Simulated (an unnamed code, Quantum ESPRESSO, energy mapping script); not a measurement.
# CrSe2 in the CdI2 structure: do two plane-wave codes agree on exchange?

The same magnetic orders of CrSe2 in the CdI2 structure were run in two programs at one level. How far do energies, moments and couplings agree?

Main program and level: Quantum ESPRESSO 7.5; PBE with U = 3.85 eV on Cr d, ortho-atomic projectors; plane waves, U on orthogonalised atomic orbitals unless named otherwise, collinear spin, no spin–orbit coupling.

## Step 1: Starting point

Symmetry: P-3m1, No. 164, trigonal system. Conventional cell: a = 3.528 Å, b = 3.528 Å, c = 5.308 Å, α = 90.00°, β = 90.00°, γ = 120.00°. Nearest to Cr lie 6 Se at 2.49 Å. Nearest to Se lie 3 Cr at 2.49 Å. CdI2 prototype, lattice guessed from radii. Farther neighbours and most contacts between anions are not listed.

This cell was built for the study (CdI2 prototype, lattice guessed from radii), not taken from an experiment; the compound need not form in this structure.

The cell was relaxed beforehand in the unnamed code under PBEsol with U = 3.68 eV on Cr d, ortho-atomic projectors, D3(BJ) dispersion, from parallel moments.

## Step 2: The lowest order in Quantum ESPRESSO

The potential files are GBRV's for PBE; pw.x takes the functional from them.

pw.in reads:

```
&control
  calculation = 'scf'
  prefix = 'pw'
  outdir = './tmp/'
  pseudo_dir = './pseudo/'
  verbosity = 'low'
/
&system
  ibrav = 0
  nat = 6
  ntyp = 3
  ecutwfc = 45
  ecutrho = 360
  nbnd = 38
  occupations = 'smearing'
  smearing = 'fd'
  degauss = 0.00367493
  nspin = 2
  starting_magnetization(1) = 0.2143
  starting_magnetization(2) = -0.2143
/
&electrons
  conv_thr = 1.5e-08
  electron_maxstep = 120
  mixing_beta = 0.3
  mixing_mode = 'plain'
/
ATOMIC_SPECIES
  Cr1 51.9961 Cr.upf
  Cr2 51.9961 Cr.upf
  Se 78.9710 Se.upf
CELL_PARAMETERS angstrom
  3.52805220 0.00000000 0.00000000
  -1.76402610 3.05538283 0.00000000
  0.00000000 0.00000000 10.61664873
ATOMIC_POSITIONS crystal
  Cr1 0.00000000 0.00000000 0.00000000
  Cr2 0.00000000 0.00000000 0.50000000
  Se 0.33333333 0.66666667 0.13470261
  Se 0.33333333 0.66666667 0.63470261
  Se 0.66666667 0.33333333 0.36529739
  Se 0.66666667 0.33333333 0.86529739
K_POINTS automatic
  10 10 3 0 0 0
HUBBARD {ortho-atomic}
U Cr1-3d 3.85
U Cr2-3d 3.85
```

The run is started by

```console
$ OMP_NUM_THREADS=1 mpirun -n 4 pw.x -nk 4 -in pw.in > pw.out
```

Numbers of over 12 decimals in the logs are rounded to 6 here.

Output:

```text
Program PWSCF v.7.5 starts
[...]
unit-cell volume          =     772.2976 (a.u.)^3
     number of atoms/cell      =            6
[...]
number of electrons       =        52.00
     number of Kohn-Sham states=           38
     kinetic-energy cutoff     =      45.0000  Ry
     charge density cutoff     =     360.0000  Ry
     scf convergence threshold =      1.5E-08
[...]
xc contribution           =    -164.24150421 Ry
     ewald contribution        =    -259.93878696 Ry
     Hubbard energy            =       0.29829915 Ry
     total magnetization       =     0.00 Bohr mag/cell
     absolute magnetization    =     8.32 Bohr mag/cell
     convergence has been achieved in  15 iterations
=------------------------------------------------------------------------------=
   JOB DONE.
=------------------------------------------------------------------------------=
[key lines of the parts left out:]
!    total energy              =    -525.22697486 Ry
the Fermi energy is     8.9037 ev
```

## Step 3: The same order in the unnamed code

The unnamed code runs on its own PAW potentials, with the same kind of projectors and the same U. Its orders start from carried occupation matrices.

input.yaml reads:

```yaml
crystal:
  lattice:
    - [3.528052202, 0.0, 0.0]
    - [-1.764026101, 3.055382832, 0.0]
    - [0.0, 0.0, 10.616648732]
  atoms:
    - { symbol: Cr, position: [0.0, 0.0, 0.0], spin: 3.0 }
    - { symbol: Cr, position: [0.0, 0.0, 0.5], spin: -3.0 }
    - { symbol: Se, position: [0.333333333, 0.666666667, 0.13470261] }
    - { symbol: Se, position: [0.333333333, 0.666666667, 0.63470261] }
    - { symbol: Se, position: [0.666666667, 0.333333333, 0.36529739] }
    - { symbol: Se, position: [0.666666667, 0.333333333, 0.86529739] }
magnetization:
  spin_polarized: true
kpoints:
  mp_grid: { grid: [10, 10, 3] }
hamiltonian:
  xc: pbe
  hubbard:
    sites:
      - { species: Cr, l: d, u_eff: 3.85 }
      - { site: 0, l: d, u_eff: 3.85, starting_ns: [{ spin: up, occupation_matrix: cr1_major }, { spin: down, occupation_matrix: cr1_minor }] }
      - { site: 1, l: d, u_eff: 3.85, starting_ns: [{ spin: up, occupation_matrix: cr1_minor }, { spin: down, occupation_matrix: cr1_major }] }
    projectors: ortho-atomic
    occupation_matrices:
      cr1_major:
        matrix:
          - [0.97, 0.0, 0.0, 0.0, 0.0]
          - [0.0, 0.715, 0.0, 0.0, -0.166]
          - [0.0, 0.0, 0.715, -0.166, 0.0]
          - [0.0, 0.0, -0.166, 0.861, 0.0]
          - [0.0, -0.166, 0.0, 0.0, 0.861]
      cr1_minor:
        matrix:
          - [0.063, 0.0, 0.0, 0.0, 0.0]
          - [0.0, 0.203, 0.0, 0.0, 0.097]
          - [0.0, 0.0, 0.203, 0.097, 0.0]
          - [0.0, 0.0, 0.097, 0.134, 0.0]
          - [0.0, 0.097, 0.0, 0.0, 0.134]
scf:
  occupations: { method: fermi_dirac, width: 0.05 }
output:
  eigenvalues: true
```

The run is started by

```console
$ dft run input.yaml --threads 4 --pin off --max-ram 14336MiB --backend cpu --events-out ev --progress --plain --runs-dir out
```

Output:

```text
Engine: dft, aarch64-unknown-linux-gnu
Pseudopotentials: kind: paw
Pseudopotential: Cr, paw, valence charge 14, recommended cutoff 420 eV (normal), Cr.paw
Pseudopotential: Se, paw, valence charge 16, recommended cutoff 420 eV (normal), Se.paw
Functional definition: PBE
  parameter kappa = 0.804
  parameter beta = 0.066725
  exchange = pbe_x(kappa = kappa, mu = beta*pi^2/3)
[...]
k-point 1 ↑: bands = [... 42 lower, 11.2118, 11.2118, 11.6712, 11.6712, 11.9210, 13.7378, 13.7378, 14.4112, ... 9 higher]
  k-point 2 ↑: bands = [... 42 lower, 10.6892, 10.9671, 11.3829, 11.6081, 12.1673, 13.4369, 13.6419, 14.3819, ... 9 higher]
  k-point 35 ↓: bands = [... 42 lower, 8.8565, 9.0808, 9.2179, 9.9483, 10.4295, 12.7987, 12.9697, 14.9816, ... 9 higher]
Occupation matrices written to <dir>
[key lines of the parts left out:]
SCF converged after 13 iterations
Magnetization: 0.0000 μB (46.0000 up, 46.0000 down)
Free energy (F): -28629.240855 eV
Fermi energy:    10.918151 eV
```

Wall time 4 s (4 threads); peak memory 0.73 GiB; 15 s of CPU time.

## Step 4: Side by side

Energies from the parallel order of the same cell, in meV a magnetic atom:

| order | QE | unnamed code | difference | largest moment, QE (μB) | largest moment, the unnamed code (μB) |
| --- | --- | --- | --- | --- | --- |
| compensated +− in cell A | 59.07 | 59.22 | 0.16 | 3.02 | 2.99 |
| compensated +− in cell B | -21.24 | -23.55 | -2.31 | 3.11 | 3.10 |
| uncompensated ++− in cell C | 78.44 | 81.89 | 3.46 | 3.00 | 2.97 |
| compensated +− in cell D | 78.11 | 80.33 | 2.22 | 3.00 | 2.97 |

Couplings fitted to these energies (E = −Σ J e·e over ordered pairs):

| pair | distance (Å) | J, QE (meV) | J, the unnamed code (meV) |
| --- | --- | --- | --- |
| Cr–Cr | 3.53 | 9.80 | 10.2 |
| Cr–Cr | 5.31 | -1.95 | -2.17 |
| Cr–Cr | 6.11 | -0.743 | -0.973 |

These orders cannot tell some unfitted shells from fitted ones: the value at 3.53 Å holds J(3.53) + J(7.06) + 2 J(8.83), the value at 5.31 Å holds J(5.31) + 6 J(8.83) and the value at 6.11 Å holds J(6.11) − J(7.06) − 2 J(8.83); other unfitted shells add to the values wholly or in part.

Adding the shell at 6.37 Å gives 12, 2.2, -2.4 and -1.3 meV, an exact solve that tests nothing.

Limits of this fit: it misses the energies by up to 13 meV, so no temperature is drawn.

## Step 5: Summary of results

```
largest difference in energy                   : 3.46 meV
scale of the energies                          : 78.4 meV
CPU time of the finished orders, unnamed       : 9.1 min
```

The programs differ by 3.46 meV at most, 4.4 % of the largest energy, and rank the opposed orders alike. The lowest order is compensated +− in cell B in both. Program and potentials change together here, so the difference cannot be laid on either alone. Moments are counted in each program's own spheres or projectors. The fits miss the energies by up to 13 and 15 meV, so couplings that add less than that to an energy are not resolved. The cell was built from a prototype and relaxed; a distortion that needs a larger cell, or another structure that the compound may prefer, is not captured.

[Logs and program files are shortened in this print: banners, set-up blocks, solver, clock and traceback lines can be left out without a mark of their own.]

[Logs are printed without paths, hosts, clocks, repeated set-up lines and the standing remarks that a program may print on its own settings, such as how far it seeks lower states.]

[Hosts, paths, dates, database ids (printed as entryN), source tags and the programs' standing remarks are cut or masked in the printed files.]

[Where a cell is said to come from a database of computed structures, the database is the Materials Project.]
